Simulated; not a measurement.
# Calculated records

```
Lattice dynamics of (CdS)3(CuI)1 [001] superlattice, started as zinc blende
1.0
     2.93089    2.93089    0.00000
    -2.89066    2.89066    0.00000
     0.00000    0.00000   11.89965
Cd Cu I S
3 1 1 3
Direct
  0.00000 0.00000 0.02069
  0.50000 0.50000 0.26606
  0.00000 0.00000 0.51085
  0.50000 0.50000 0.69819
  0.00000 0.50000 0.85595
  0.50000 0.00000 0.13676
  0.00000 0.50000 0.38207
  0.50000 0.00000 0.62942
# method: DFT PBEsol, scalar-relativistic, plane waves, PAW
# program: unnamed code
# settings of one run: cutoff 420 eV, 8×8×4 k-mesh, fixed occupations
# cost: 4 runs, 13 min in all on 8 threads of Intel Xeon Platinum 8259CL at 2.50GHz (Skylake/Cascade Lake), shared host (the runs of this entry)
# notes: The structure was built from a prototype and need not be the compound’s stable phase. The program’s warnings: field response mesh resolution. With the field response the log warns that the k mesh is coarse for the force constants too, so the frequencies may not be converged. Spin-orbit coupling is left out, which can matter for the heavy elements here. The starting cell was built on a prototype and not taken from a measurement, so the phase need not exist. With the macroscopic field of the longitudinal modes the top of the zone-centre spectrum lies at 367 cm⁻¹, against 365 cm⁻¹ without it. [rest of the remark cut]
# space group after relaxation (within 0.01 Å): Pmm2
# volume per atom: 25.2 Å³
# gap on the k-mesh: 0.398 eV
# highest optical mode at the zone centre (no LO-TO term): 365 cm⁻¹
# top of the zone-centre spectrum with the field: 367 cm⁻¹
# lowest optical zone-centre mode: 32.3 cm⁻¹
# mean high-frequency dielectric constant: 7.69
# mean static dielectric constant: 11.2
# largest Born charge (third of the trace): -2.31 e
# imaginary modes at Γ (the only wavevector solved): none
```

[Logs are printed without paths, hosts, clocks, repeated set-up lines and the standing remarks that a program may print on its own settings, such as how far it seeks lower states.]

[Hosts, paths, dates, database ids (printed as entryN), source tags and the programs' standing remarks are cut or masked in the printed files.]
